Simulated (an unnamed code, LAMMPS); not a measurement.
# Amorphous Si0.6Ge0.4 (161 atoms): cheaper and dearer calculations compared, part 2 of 2

One fixed geometry of amorphous Si0.6Ge0.4 (161 atoms) is solved on a ladder of settings. A setting counts as converged where the r.m.s. difference of forces stays under 1 % of the r.m.s. force.

unnamed code; Kohn-Sham DFT, PBE, PAW (set soft_2), plane waves.

The cell: 97 Si and 64 Ge. The quench rate of 10 K/ps is orders of magnitude faster than experiment. The starting topology of bonds comes from the classical model. Sampling is at Γ alone, for a cell whose shortest periodic width is 15 Å.

So far. Step 6 (Cutoff 600 eV): Forces differ from the reference by 0.075 meV/Å r.m.s., 0.0098 % of their size, well within a tolerance of 1 %; the energy by -0.60 meV/atom. Step 7 (Functional BLYP): Forces differ from the reference by 63 meV/Å r.m.s., 8.2 % of their size; the pressure by +3.9 GPa.

## 10. Local order

Bonds and neighbours are counted at the geometry of the runs.

Density 3.62 g/cm³, 21.03 Å³ an atom.

Pair distribution functions g(r), in bins of 0.1 Å:

```csv
r (Å),total,Si-Si,Si-Ge,Ge-Ge
2.05,0.00,0.00,0.00,0.00
2.15,0.13,0.37,0.00,0.00
2.25,0.94,1.79,0.26,1.03
2.35,2.77,3.41,2.65,1.67
2.45,4.09,3.84,4.19,4.39
2.55,2.54,2.40,2.68,2.45
2.65,1.07,0.82,0.93,2.06
2.75,0.28,0.00,0.41,0.53
2.85,0.05,0.00,0.11,0.00
2.95,0.05,0.07,0.05,0.00
3.05,0.20,0.06,0.23,0.42
3.15,0.21,0.23,0.22,0.14
3.25,0.29,0.37,0.25,0.25
3.35,0.59,0.36,0.73,0.69
3.45,0.68,0.38,0.80,1.00
3.55,1.15,0.81,1.14,1.98
3.65,1.34,1.29,1.40,1.27
3.75,1.72,1.67,1.61,2.16
3.85,1.64,1.94,1.46,1.51
3.95,1.64,1.58,1.78,1.34
4.05,1.71,1.75,1.69,1.68
4.15,1.54,1.80,1.51,0.99
4.25,1.30,1.55,1.16,1.16
4.35,1.14,1.42,1.03,0.84
4.45,0.88,1.13,0.72,0.80
4.55,0.91,0.89,0.90,0.95
4.65,0.91,0.93,0.96,0.72
4.75,0.61,0.56,0.67,0.53
4.85,0.77,0.68,0.92,0.50
4.95,0.85,0.80,0.83,1.02
5.05,0.81,0.81,0.87,0.67
5.15,0.72,0.65,0.80,0.65
5.25,0.93,0.69,0.99,1.29
5.35,0.81,0.60,0.93,0.96
5.45,0.85,0.87,0.94,0.58
5.55,0.95,0.98,0.92,0.98
5.65,0.86,0.90,0.82,0.90
5.75,1.06,1.06,0.97,1.31
5.85,1.35,1.47,1.27,1.31
5.95,1.21,1.23,1.14,1.38
6.05,1.04,1.11,1.07,0.79
6.15,1.14,1.02,1.25,1.11
6.25,0.82,0.76,0.84,0.88
6.35,1.04,1.05,1.03,1.01
```

Bonds by pair of elements; cutoffs follow the first minimum of g(r), held within bounds set by covalent radii, and pairs that aren't listed don't count as bonded:

```csv
pair A-B,cutoff (Å),bonds,mean length (Å),spread (Å),shortest (Å),B about A,A about B
Si-Si,2.88,129,2.43,0.114,2.14,2.66,2.66
Si-Ge,2.93,159,2.49,0.114,2.21,1.64,2.48
Ge-Ge,2.93,57,2.50,0.127,2.24,1.78,1.78
```

How many atoms have how many bonded neighbours:

```csv
element,mean,4,5,6
Ge,4.27,48,15,1
Si,4.30,70,25,2
```

Bond angles, per cent of each kind in bins of 5°:

```
angle (°)  Ge-Si-Si  Si-Si-Si  Ge-Ge-Si  Si-Ge-Si  Ge-Si-Ge
    50–55       0.3       0.0       0.0       0.0       0.0
    55–60       0.6       1.9       0.9       0.7       0.0
    60–65       0.0       1.1       0.9       0.7       1.9
    65–70       0.3       0.4       0.5       0.7       0.0
    70–75       1.5       1.1       0.9       0.7       1.9
    75–80       2.1       0.4       0.9       2.0       2.9
    80–85       6.0       3.8       6.4       2.0       6.7
    85–90       4.8       4.2       3.7       1.3       1.0
    90–95       6.9       1.9       6.4       5.2      20.0
   95–100      10.5      10.0      12.4      14.4      13.3
  100–105      12.3      15.3      13.8       8.5       4.8
  105–110      11.4      15.3      14.2      12.4      17.1
  110–115      13.8      18.8      11.5      17.6       4.8
  115–120       9.6       8.1       8.7      16.3       6.7
  120–125       4.5       6.9       6.9       7.8       6.7
  125–130       3.6       6.5       3.7       3.3       1.9
  130–135       2.1       2.3       2.3       1.3       1.0
  135–140       3.9       0.4       1.4       1.3       1.0
  140–145       0.9       0.4       0.5       0.7       1.9
  145–150       1.2       0.4       1.4       1.3       1.0
  150–155       1.5       0.4       2.3       0.7       1.0
  155–160       1.2       0.0       0.5       1.3       1.0
  160–165       0.3       0.4       0.0       0.0       1.0
  165–170       0.0       0.0       0.0       0.0       1.0
  170–175       0.6       0.0       0.0       0.0       1.9
  175–180       0.3       0.0       0.0       0.0       0.0
```

Bond angles (no mean is given where the spread exceeds 20°):

| angle | count | mean (°) | spread (°) |
| --- | --- | --- | --- |
| Ge-Si-Si | 334 | 108 | 19.3 |
| Si-Si-Si | 261 | 107 | 16 |
| Ge-Ge-Si | 218 | 107 | 17.5 |
| Si-Ge-Si | 153 | 109 | 16.2 |
| Ge-Si-Ge | 105 | - | - |

Bond length by coordination (bonds to H left out):

```
element  coordination  atoms  mean bond length (Å)
     Ge             4     48                  2.46
     Ge             5     15                  2.55
     Ge             6      1                  2.66
     Si             4     70                  2.42
     Si             5     25                  2.50
     Si             6      2                  2.61
```

Rings of the network by King's shortest-path rule, up to 12 atoms, one path for each pair of neighbours; H, halogens, alkali and alkaline-earth atoms are left out, and the last column divides by all other atoms, bonded or not:

```
ring size (atoms)  rings  per network atom
                3      8              0.05
                4     27             0.168
                5    111             0.689
                6    155             0.963
                7     70             0.435
                8      6             0.037
```

First main peaks of g(r), for some of the pairs, lie near 2.4 Å (Si-Si), 2.5 Å (Si-Ge) and 2.5 Å (Ge-Ge). Counting bonds as in the table, 75 % of Ge atoms have 4 and 72 % of Si atoms have 4 bonded neighbours. Rings of 6 atoms are the most common (41 % of those counted); sizes run from 3 to 8.

Local excerpt of 8 atoms (numbers count through the whole input) about Ge154, which has 5 bonded neighbours where the commonest count for Ge is 4; x, y, z are measured from there.

| atom | x | y | z | distance (Å) | bonds | Löwdin charge (e) | Fx | Fy | Fz (eV/Å) |
| --- | --- | --- | --- | --- | --- | --- | --- | --- | --- |
| Ge154 | 0.00 | 0.00 | 0.00 | 0.00 | 5 | 0.04 | 0.37 | 0.06 | -1.15 |
| Ge112 | -2.33 | -0.67 | 0.14 | 2.43 | 4 | 0.01 | -1.34 | -0.63 | -0.63 |
| Si64 | 0.62 | -1.13 | -2.17 | 2.52 | 4 | 0.06 | -0.31 | 0.68 | 0.06 |
| Ge143 | -0.22 | 2.48 | -0.47 | 2.53 | 4 | 0.01 | -0.36 | 0.56 | 0.24 |
| Ge118 | 2.14 | -0.54 | 1.32 | 2.57 | 5 | -0.03 | 0.83 | 0.08 | -0.35 |
| Ge155 | -0.22 | -0.84 | 2.59 | 2.73 | 5 | 0.08 | -0.07 | -0.49 | 0.01 |
| Ge145 | -0.87 | 1.74 | 2.78 | 3.39 | 5 | -0.03 | 1.30 | 1.14 | 0.25 |
| Si42 | 2.78 | 1.77 | 1.31 | 3.55 | 4 | 0.10 | 0.21 | 0.78 | 0.68 |

The column of bonds counts only the pairs Si-Si within 2.88 Å, Si-Ge within 2.93 Å, Ge-Ge within 2.93 Å; other neighbours, such as metal atoms beside each other in a compound, aren't counted, and periodic images can show an atom twice.

## 11. Outcome

| Quantity | Value |
| --- | --- |
| free energy per atom | -2090.0474 eV/atom |
| pressure | 2.066 GPa |
| r.m.s. force component | 0.769 eV/Å |
| wall time of the 5 DFT runs | 5.7 min |

Tightening the reference moves its forces by 0.0098 % with a cutoff of 600 eV, within the tolerance. No finished run tests a denser k-mesh on its own, so convergence there is open, and in a cell without a clear gap sampling can be the largest error. Dispersion D4 (8.3 %) is in doubt, since the dispersion model switches parameters near this geometry. Among the changes of functional, dispersion, potentials or spin set against this reference that can be judged, functional r2SCAN (500 eV) moves the forces most, by 93 meV/Å r.m.s. (12 %). Left aside here: dispersion D4 (64 meV/Å).

Counting bands leaves a spacing of only 0.038 eV (at Γ alone), which the smearing bridges: 8 levels are partly filled by over 2 %, so a gap, if any, is small at this level. Counting bonds as in the table, 75 % of Ge atoms have 4 and 72 % of Si atoms have 4 bonded neighbours.

**Limits.** The force components of 0.77 eV/Å r.m.s. reflect the temperature of the frame as well as the gap between the generating potential and DFT. The pressure of 2.1 GPa is that of one thermal frame, in which the classical model's bond lengths enter as well as the volume, without the kinetic term.

Wall times in the study that this comes from, which may hold more runs than are used here (Si97Ge64, 161 atoms), on shared hosts:

| program | run | level | k-mesh | cutoff | hardware | wall time |
| --- | --- | --- | --- | --- | --- | --- |
| unnamed code | SCF and DOS | PBE | 1×1×1 | 420 eV | 8 threads of Intel Xeon at 2.60GHz (Ice Lake) | 52 s |
| unnamed code | SCF and DOS | r2SCAN | 1×1×1 | 500 eV | 8 threads of Intel Xeon at 2.60GHz (Ice Lake) | 2.1 min |
| unnamed code | SCF and DOS | PBE+D4 | 1×1×1 | 420 eV | 8 threads of Intel Xeon at 2.60GHz (Ice Lake) | 46 s |
| unnamed code | SCF and DOS | PBE | 1×1×1 | 600 eV | 8 threads of Intel Xeon at 2.60GHz (Ice Lake) | 72 s |
| unnamed code | SCF and DOS | BLYP | 1×1×1 | 420 eV | 8 threads of Intel Xeon at 2.60GHz (Ice Lake) | 46 s |

[Logs are printed without paths, hosts, clocks, repeated set-up lines and the standing remarks that a program may print on its own settings, such as how far it seeks lower states.]

[Hosts, paths, dates, database ids (printed as entryN), source tags and the programs' standing remarks are cut or masked in the printed files.]
